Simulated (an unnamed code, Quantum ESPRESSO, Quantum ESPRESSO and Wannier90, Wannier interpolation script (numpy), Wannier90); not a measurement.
# 2H NiF2 monolayer: intrinsic Hall effects

How large a transverse current does the Berry curvature of 2H NiF2 monolayer drive, and how does it follow the filling?

Program: Quantum ESPRESSO and Wannier90. Level of theory: PBE, plane waves, spinors with spin–orbit coupling; Wannier interpolation. Results are calculated unless marked as measured.

## 1. Starting point

The cell holds 3 atoms: 1 Ni and 2 F. Its edges and angles: a = 2.306 Å, b = 2.306 Å, c = 15.340 Å, α = 90.0°, β = 90.0°, γ = 120.0°. own sheet built from covalent radii, 13 A of vacuum; start for a relaxation. Vacuum lies along c.

 

## 2. Coarse relaxation

The built sheet is only a guess, so atoms and in-plane cell are relaxed first, cheaply: no spin–orbit coupling and a coarse mesh. The height of the cell is held.

The input, input.yaml:

```yaml
crystal:
  lattice:
    - [2.30594, 0.0, 0.0]
    - [-1.15297, 1.997003, 0.0]
    - [0.0, 0.0, 15.34]
  atoms:
    - { symbol: Ni, position: [0.0, 0.0, 0.5], spin: 2.0 }
    - { symbol: F, position: [0.33333333, 0.66666667, 0.57641072] }
    - { symbol: F, position: [0.33333333, 0.66666667, 0.42358928] }
magnetization:
  spin_polarized: true
kpoints:
  mp_grid: { grid: [8, 8, 1] }
scf:
  occupations: { method: fermi_dirac, width: 0.05 }
  max_iter: 100
hamiltonian:
  xc: pbe
relax:
  adjacent_minimum: "off"
  f_tol: 0.05
  max_steps: 40
  cell: { fix: [c, alpha, beta] }
```

The run is started by

```sh
> dft run input.yaml --threads 4 --pin off --max-ram 10240MiB --backend cpu --events-out ev --progress --plain --runs-dir out
```

Numbers of over 12 decimals in the logs are rounded to 6 here.

Log:

```text
Engine: dft, aarch64-unknown-linux-gnu
Pseudopotentials: kind: paw
Pseudopotential: Ni, paw, valence charge 18, recommended cutoff 420 eV (normal), Ni.paw
Pseudopotential: F, paw, valence charge 7, recommended cutoff 420 eV (normal), F.paw
Functional definition: PBE
  parameter kappa = 0.804
  parameter beta = 0.066725
[...]
cell:  # Å, volume = 112.0213 Å³
    - [2.903837, 0, 0.0]
    - [-1.451919, 2.514797, 0.0]
    - [0.0, 0.0, 15.34]
  atoms:
    - { symbol: Ni, position: [3.700743442989875e-17, 3.28954968574308e-17, 0.5] }
    - { symbol: F, position: [0.333333, 0.666667, 0.579439] }
    - { symbol: F, position: [0.333333, 0.666667, 0.420561] }
[key lines of the parts left out:]
SCF converged after 8 iterations
Magnetization: 2.0000 μB (17.0000 up, 15.0000 down)
Free energy (F): -7454.662280 eV
Fermi energy:    -3.121554 eV
P = ⅓ Tr σ = 0.0051 GPa (0.051 kbar)
```

Run time: 26 s. Hardware: 4 threads of Arm Neoverse V1, shared host; peak memory 0.43 GiB; 79 s of CPU time.

Relaxation path:

```tsv
step	energy less that of the first step (eV)	largest force component (eV/Å)	pressure (GPa)	volume (Å³)
1	0.0000	7.9747	50.38	70.64
2	-2.3900	4.2150	27.17	77.69
3	-3.6592	1.5673	11.15	85.08
4	-4.0292	0.3461	1.11	92.59
5	-4.0382	0.0910	-0.58	93.74
6	-4.0390	0.0064	-0.72	93.63
7*	-4.4476	0.0456	4.86	93.63
8	-4.6860	0.0908	1.89	101.94
9	-4.7228	0.0752	-0.13	109.31
10	-4.7266	0.0008	-0.04	108.58
11*	-4.8008	0.0043	0.69	108.58
12	-4.8064	0.0121	0.27	110.69
13	-4.8057	0.0089	0.01	111.79
14*	-4.8119	0.0093	0.03	111.79
15	-4.8117	0.0015	0.00	112.02
16*	-4.8119	0.0015	0.01	112.02
```

Relaxation steps marked * repeat the geometry before them on a plane-wave basis chosen anew for their cell, so energy and pressure can jump there.

The run keeps the 12 symmetry operations that it works with, so distortions that break them were not tested.

```tsv
cell as run	before	after	change
a (Å)	2.306	2.904	+25.9 %
b (Å)	2.306	2.904	+25.9 %
```

The atoms that moved most (Å, along periodic axes as changes of fractional coordinates times the final cell, across vacuum about the mean position):

```tsv
atom	dx	dy	dz	length
F3	0.000	0.000	-0.046	0.046
F2	0.000	0.000	0.046	0.046
```

The relaxed structure:

```xyz
3
Lattice="2.9038 0.0000 0.0000 -1.4519 2.5148 0.0000 0.0000 0.0000 15.3400" Properties=species:S:1:pos:R:3
Ni    0.0000    0.0000    7.6700
F     0.0000    1.6765    8.8886
F     0.0000    1.6765    6.4514
```

## 3. Relaxation

A finer mesh and a tighter force limit finish the relaxation; a new start also renews the basis for the changed cell.

input.yaml, the sections that differ from step 2:

```yaml
crystal:
  lattice:
    - [2.9038374479, 0.0, 0.0]
    - [-1.4519187239, 2.5147969983, 0.0]
    - [0.0, 0.0, 15.34]
  atoms:
    - { symbol: Ni, position: [0.0, 0.0, 0.5], spin: 2.0 }
    - { symbol: F, position: [0.3333333333, 0.6666666667, 0.5794388305] }
    - { symbol: F, position: [0.3333333333, 0.6666666667, 0.4205611695] }
kpoints:
  mp_grid: { grid: [9, 9, 1] }
relax:
  adjacent_minimum: "off"
  f_tol: 0.01
  max_steps: 60
  cell: { fix: [c, alpha, beta] }
# magnetization, scf, hamiltonian: as in step 2
```

Log:

```text
[...]
Crystal: 3 atoms, lattice volume = 112.021 Å³
Basis set: ecut = 420 eV, 2163 PW (Γ), exchange–correlation on 40×40×216 points (8 copies of the dense FFT grid, shifted against one another)
Bands: 21, of which v1, the nominal top of the filled ones, is band 16 counted from 1 (15 counted from 0)
Symmetry: 12 space group operations
[...]
--- Relaxed structure (1 steps of the walk, 1 accepted, 1 SCFs on fresh bases) ---
[...]
cell:  # Å, volume = 112.0213 Å³
    - [2.903837, -2.886742240875212e-11, 0.0]
    - [-1.451919, 2.514797, 0.0]
    - [0.0, 0.0, 15.34]
  atoms:
    - { symbol: Ni, position: [0.0, -2.8783559898885975e-17, 0.5] }
    - { symbol: F, position: [0.333333, 0.666667, 0.5794388305] }
    - { symbol: F, position: [0.333333, 0.666667, 0.4205611695] }
[key lines of the parts left out:]
SCF converged after 7 iterations
Magnetization: 2.0000 μB (17.0000 up, 15.0000 down)
Free energy (F): -7454.662438 eV
Fermi energy:    -3.121636 eV
P = ⅓ Tr σ = 0.0053 GPa (0.053 kbar)
```

The job ended after 4.6 s (4 threads; peak memory 0.43 GiB; 15 s of CPU time).

Little changed from the start: no atom moved by 0.005 Å and no cell edge by 0.1 %.

The relaxations use PAW potentials, the runs below norm-conserving ones.

## 4. The state with spin–orbit coupling

Anomalous and spin Hall currents need spin–orbit coupling here, so the states are spinors from the start. The run fixes the density and the energy scale for the windows of the Wannier step. With the coupling on, the direction of the moments lowers the symmetry and decides which components may be finite.

Starting order: parallel moments, majority spin along (0.00, 0.00, 1.00).

The input, scf.in:

```
&control
  calculation = 'scf', prefix = 'w', outdir = './tmp', pseudo_dir = './pseudo'
/
&system
  ibrav = 0, nat = 3, ntyp = 2
  ecutwfc = 100
  occupations = 'smearing', smearing = 'fd', degauss = 0.003675
  nbnd = 39
  noncolin = .true., lspinorb = .true.
  starting_magnetization(1) = 0.167, angle1(1) = 0.0000, angle2(1) = 0.0000
/
&electrons
  conv_thr = 1e-09, mixing_beta = 0.4, mixing_mode = 'local-TF', electron_maxstep = 100
/
CELL_PARAMETERS angstrom
 2.90383745 -0.00000000 0.00000000
 -1.45191872 2.51479700 0.00000000
 0.00000000 0.00000000 15.34000000
ATOMIC_SPECIES
 Ni 1.0 Ni.upf
 F 1.0 F.upf
ATOMIC_POSITIONS crystal
 Ni 0.00000000 -0.00000000 0.50000000
 F 0.33333333 0.66666667 0.57943883
 F 0.33333333 0.66666667 0.42056117
K_POINTS automatic
 8 8 1 0 0 0
```

The run is started by

```sh
> OMP_NUM_THREADS=1 mpirun -n 4 pw.x -nk 4 -in scf.in > scf.out
```

Log:

```text
[excerpt: banner, timings and solver notes left out]
Program PWSCF v.7.5 starts
     bravais-lattice index     =            0
     lattice parameter (alat)  =       5.4875  a.u.
     unit-cell volume          =     755.9572 (a.u.)^3
     number of atoms/cell      =            3
     number of atomic types    =            2
     number of electrons       =        32.00
     number of Kohn-Sham states=           39
     kinetic-energy cutoff     =     100.0000  Ry
     charge density cutoff     =     400.0000  Ry
     scf convergence threshold =      1.0E-09
     mixing beta               =       0.4000
     number of iterations used =            8  local-TF  mixing
     Exchange-correlation= PBE
                           (   1   4   3   4   0   0   0)
     Noncollinear calculation with spin-orbit
     celldm(1)=   5.487457  celldm(2)=   0.000000  celldm(3)=   0.000000
     celldm(4)=   0.000000  celldm(5)=   0.000000  celldm(6)=   0.000000
     crystal axes: (cart. coord. in units of alat)
               a(1) = (   1.000000  -0.000000   0.000000 )
               a(2) = (  -0.500000   0.866025   0.000000 )
               a(3) = (   0.000000   0.000000   5.282665 )
     reciprocal axes: (cart. coord. in units 2 pi/alat)
               b(1) = (  1.000000  0.577350 -0.000000 )
               b(2) = (  0.000000  1.154701 -0.000000 )
               b(3) = ( -0.000000 -0.000000  0.189298 )
     PseudoPot. # 1 for Ni read from file:
     ./pseudo/Ni.upf
     Pseudo is Norm-conserving + core correction, Zval = 18.0
     Generated using ONCVPSP code by D. R. Hamann
     PseudoPot. # 2 for F  read from file:
     ./pseudo/F.upf
     Pseudo is Norm-conserving + core correction, Zval =  7.0
     Generated using ONCVPSP code by D. R. Hamann
     atomic species   valence    mass     pseudopotential
     Ni               18.00     1.00000     Ni( 1.00)
     F                 7.00     1.00000     F ( 1.00)
     12 Sym. Ops. (no inversion) found
   Cartesian axes
     site n.     atom                  positions (alat units)
         1        Ni     tau(   1) = (   0.0000000   0.0000000   2.6413324  )
         2        F      tau(   2) = (  -0.0000000   0.5773503   3.0609811  )
         3        F      tau(   3) = (  -0.0000000   0.5773503   2.2216837  )
     number of k points=    15  Fermi-Dirac smearing, width (Ry)=  0.0037
                       cart. coord. in units 2pi/alat
        k(    1) = (   0.0000000   0.0000000   0.0000000), wk =   0.0156250
[... cut ...]
    -5.8791  -5.4206  -4.8882  -4.8541  -4.8347  -4.4572  -3.5895  -3.4090
    -2.9524  -2.6110   2.2161   2.5064   6.2469   6.4142   6.4453
          k =-0.1250 0.5052 0.0000 ( 12768 PWs)   bands (ev):
  -107.8052-106.0049 -69.4877 -69.0534 -67.1323 -66.5136 -66.1606 -65.4510
   -26.2349 -25.9330 -25.8221 -25.5077  -9.5034  -9.2195  -9.1080  -8.7473
    -8.4381  -8.3872  -8.3373  -7.7524  -7.5438  -7.4465  -7.2431  -6.5045
    -5.7905  -5.2242  -5.0697  -4.8039  -4.7726  -4.4401  -3.8009  -3.3457
    -2.8352  -2.5009   3.7373   3.9961   5.9120   6.2348   8.2186
          k =-0.2500 0.4330 0.0000 ( 12751 PWs)   bands (ev):
  -107.8052-106.0049 -69.4877 -69.0535 -67.1321 -66.5134 -66.1607 -65.4512
   -26.2364 -25.9337 -25.8221 -25.5077  -9.2293  -9.1827  -8.9470  -8.7730
    -8.4610  -8.3298  -8.1680  -8.0620  -7.7723  -7.5972  -7.2961  -6.5119
    -5.8367  -5.3033  -5.1225  -4.7819  -4.7596  -4.3315  -3.8886  -3.2660
    -2.8710  -2.4831   3.5693   3.8474   6.8270   7.1236   8.0546
          k =-0.2500 0.5774 0.0000 ( 12758 PWs)   bands (ev):
  -107.8049-106.0046 -69.4876 -69.0549 -67.1338 -66.5148 -66.1607 -65.4534
   -26.1904 -25.8860 -25.7937 -25.4781  -9.3495  -9.1387  -8.8644  -8.6910
    -8.4645  -8.3718  -8.3336  -8.0656  -8.0494  -7.6612  -7.4906  -6.5486
    -5.6908  -5.3520  -5.2115  -4.7651  -4.6138  -4.2585  -4.1198  -3.1850
    -2.8214  -2.4428   4.5985   4.7883   5.8157   6.2261   9.6276
     the Fermi energy is    -3.1161 ev
!    total energy              =    -434.09201312 Ry
     estimated scf accuracy    <          5.1E-10 Ry
     smearing contrib. (-TS)   =      -0.00161283 Ry
     internal energy E=F+TS    =    -434.09040029 Ry
     The total energy is F=E-TS. E is the sum of the following terms:
     one-electron contribution =   -1759.56705362 Ry
     hartree contribution      =     882.85346253 Ry
     xc contribution           =     -64.86918542 Ry
     ewald contribution        =     507.49237621 Ry
     total magnetization       =    -0.00     0.00     1.99 Bohr mag/cell
     absolute magnetization    =     2.05 Bohr mag/cell
     convergence has been achieved in  14 iterations
     XML data file, charge density, pseudopotentials, collected wavefunctions
     Called by init_run:
     Called by electrons:
     Called by c_bands:
     Called by *egterg:
     Called by h_psi:
     General routines
     Parallel routines
=------------------------------------------------------------------------------=
   JOB DONE.
=------------------------------------------------------------------------------=
=------------------------------------------------------------------------------=
   JOB DONE.
=------------------------------------------------------------------------------=
```

Numbers from this step:

```
Fermi energy           : -3.116 eV
magnetization          : 0, 0, 1.99 μB
absolute magnetization : 2.05 μB
```

Spin moment in the sphere by atom:

```tsv
atom	x (μB)	y (μB)	z (μB)	size
Ni1	0.00	0.00	1.62	1.62
F2	0.00	0.00	0.16	0.16
F3	0.00	0.00	0.16	0.16
```

The run ends ferromagnetic, in the typed pattern.

## 5. Reference path

A path that lies mostly off the mesh serves as the test of the interpolation.

The input, bands.in:

```
&control
  calculation = 'bands', prefix = 'w', outdir = './tmp', pseudo_dir = './pseudo', verbosity = 'low'
/
&system
  ibrav = 0, nat = 3, ntyp = 2
  ecutwfc = 100
  occupations = 'smearing', smearing = 'fd', degauss = 0.003675
  nbnd = 39
  noncolin = .true., lspinorb = .true.
  starting_magnetization(1) = 0.167, angle1(1) = 0.0000, angle2(1) = 0.0000
/
&electrons
  conv_thr = 1e-09, mixing_beta = 0.4, mixing_mode = 'local-TF', electron_maxstep = 100, diago_full_acc = .true.
/
CELL_PARAMETERS angstrom
 2.90383745 -0.00000000 0.00000000
 -1.45191872 2.51479700 0.00000000
 0.00000000 0.00000000 15.34000000
ATOMIC_SPECIES
 Ni 1.0 Ni.upf
 F 1.0 F.upf
ATOMIC_POSITIONS crystal
 Ni 0.00000000 -0.00000000 0.50000000
 F 0.33333333 0.66666667 0.57943883
 F 0.33333333 0.66666667 0.42056117
K_POINTS crystal_b
4
 0.00000000 0.00000000 0.00000000 10
 0.50000000 -0.00000000 0.00000000 10
 0.33333333 0.33333333 0.00000000 10
 0.00000000 0.00000000 0.00000000 10
```

The run is started by

```sh
> OMP_NUM_THREADS=1 mpirun -n 4 pw.x -nk 4 -in bands.in > bands.out
```

Log:

```text
[excerpt: banner, timings and solver notes left out]
[banner, memory and clock lines left out]
     bravais-lattice index     =            0
     lattice parameter (alat)  =       5.4875  a.u.
     unit-cell volume          =     755.9572 (a.u.)^3
     number of atoms/cell      =            3
     number of atomic types    =            2
     number of electrons       =        32.00
     number of Kohn-Sham states=           39
     kinetic-energy cutoff     =     100.0000  Ry
     charge density cutoff     =     400.0000  Ry
     Exchange-correlation= PBE
[...]
-3.0704  -2.9617  -0.6139  -0.3773   3.5607   3.6464   4.1513
          k = 0.0000 0.0000 0.0000 ( 12747 PWs)   bands (ev):
  -107.8076-106.0075 -69.4888 -69.0405 -67.1149 -66.4988 -66.1610 -65.4309
   -26.6714 -26.3816 -26.0851 -25.7817  -9.7106  -9.4712  -7.8907  -7.8707
    -7.8212  -7.7544  -7.3789  -7.3752  -6.8093  -6.7600  -6.7495  -6.4718
    -5.4943  -5.4041  -5.3225  -4.6029  -4.5111  -4.3826  -3.4429  -3.3054
    -3.0666  -2.9717  -0.7473  -0.5142   3.4560   3.5410   4.0774
     XML data file, pseudopotentials, collected wavefunctions
```

## 6. Non-self-consistent run

This interface needs every point of a uniform mesh, without symmetry, and many empty states for the outer window.

The input, nscf.in:

```
&control
  calculation = 'nscf', prefix = 'w', outdir = './tmp', pseudo_dir = './pseudo', verbosity = 'low'
/
&system
  ibrav = 0, nat = 3, ntyp = 2
  ecutwfc = 100
  occupations = 'smearing', smearing = 'fd', degauss = 0.003675
  nbnd = 102
  noncolin = .true., lspinorb = .true.
  starting_magnetization(1) = 0.167, angle1(1) = 0.0000, angle2(1) = 0.0000
  nosym = .true., noinv = .true.
/
&electrons
  conv_thr = 1e-09, mixing_beta = 0.4, mixing_mode = 'local-TF', electron_maxstep = 100, diago_full_acc = .true.
/
CELL_PARAMETERS angstrom
 2.90383745 -0.00000000 0.00000000
 -1.45191872 2.51479700 0.00000000
 0.00000000 0.00000000 15.34000000
ATOMIC_SPECIES
 Ni 1.0 Ni.upf
 F 1.0 F.upf
ATOMIC_POSITIONS crystal
 Ni 0.00000000 -0.00000000 0.50000000
 F 0.33333333 0.66666667 0.57943883
 F 0.33333333 0.66666667 0.42056117
K_POINTS crystal
25
 0.0000000000 0.0000000000 0.0000000000 0.04000000
 0.0000000000 0.2000000000 0.0000000000 0.04000000
 0.0000000000 0.4000000000 0.0000000000 0.04000000
 ... (the rest of the uniform mesh)
```

The run is started by

```sh
> OMP_NUM_THREADS=1 mpirun -n 4 pw.x -nk 4 -in nscf.in > nscf.out
```

Log:

```text
[excerpt: banner, timings and solver notes left out]
[banner, memory and clock lines left out]
     bravais-lattice index     =            0
     lattice parameter (alat)  =       5.4875  a.u.
     unit-cell volume          =     755.9572 (a.u.)^3
     number of atoms/cell      =            3
     number of atomic types    =            2
     number of electrons       =        32.00
     number of Kohn-Sham states=          102
     kinetic-energy cutoff     =     100.0000  Ry
     charge density cutoff     =     400.0000  Ry
[...]
16.9166  16.9746  17.0171  17.0205  17.6914  17.7098  18.7359  18.7648
    19.0370  19.0944  19.2445  19.2743  19.3855  19.4490  20.4595  20.5312
    20.7942  20.8464  22.2684  22.3344  22.4063  22.5899  22.8990  22.9630
    23.3900  23.4563  24.1941  24.3916  25.5415  25.6133  25.8647  25.9091
    27.1480  27.2104  27.6130  27.6687  28.7307  28.7839
     the Fermi energy is    -3.1136 ev
     (compare with:    -3.1161 eV, computed in scf)
     XML data file, pseudopotentials, collected wavefunctions
```

## 7. The interface to Wannier90

Overlaps between neighbouring points give spreads and the position operator; the spin matrices serve the spin current.

The input, pw2wan.in:

```
&inputpp
  outdir = './tmp', prefix = 'w', seedname = 'w'
  write_mmn = .true., write_amn = .true., write_spn = .true., spn_formatted = .true.
/
```

The run is started by

```sh
> OMP_NUM_THREADS=1 mpirun -n 4 pw2wannier90.x -in pw2wan.in > pw2wannier90.out
```

Log:

```text
[excerpt: banner, timings and solver notes left out]
[banner, memory and clock lines left out]
     Reading nscf_save data
     ./tmp/w.save/
     IMPORTANT: XC functional enforced from input :
     Exchange-correlation= PBE
                           (   1   4   3   4   0   0   0)
     Any further DFT definition will be discarded
     Please, verify this is what you really want
     Reading collected, re-writing distributed wavefunctions
      Spin CASE ( non-collinear )
  Wannier mode is: standalone
  -----------------
  *** Reading nnkp
  -----------------
[...]
0.000000    0.000000    2.641332  2  1  1    1.000000
[... cut ...]
  *** Compute  A projections
  Number of local k points =       25
  AMN calculated
  ---------------
  *** Compute  M
  ---------------
  Number of local k points =       25
  MMN calculated
  ------------------
  *** Compute  Spin
  ------------------
  Number of local k points =       25
  SPIN calculated
  *** Orbital terms are not computed
  *** SHC terms are not computed
  ----------------
  *** Write bands
  ----------------
  *** Plot info is not printed
  *** Parity info is not printed
  ------------
  *** Stop pp
  ------------
     Internal routines:
     Internal routines:
```

Hardware: 4 MPI ranks.

(Continued in part 2 of 3.)

[Logs and program files are shortened in this print: banners, set-up blocks, solver, clock and traceback lines can be left out without a mark of their own.]

[Logs are printed without paths, hosts, clocks, repeated set-up lines and the standing remarks that a program may print on its own settings, such as how far it seeks lower states.]

[Hosts, paths, dates, database ids (printed as entryN), source tags and the programs' standing remarks are cut or masked in the printed files.]

[Where a cell is said to come from a database of computed structures, the database is the Materials Project.]

[Lattice constants of own cells that a recipe calls measured were typed without a cited source.]
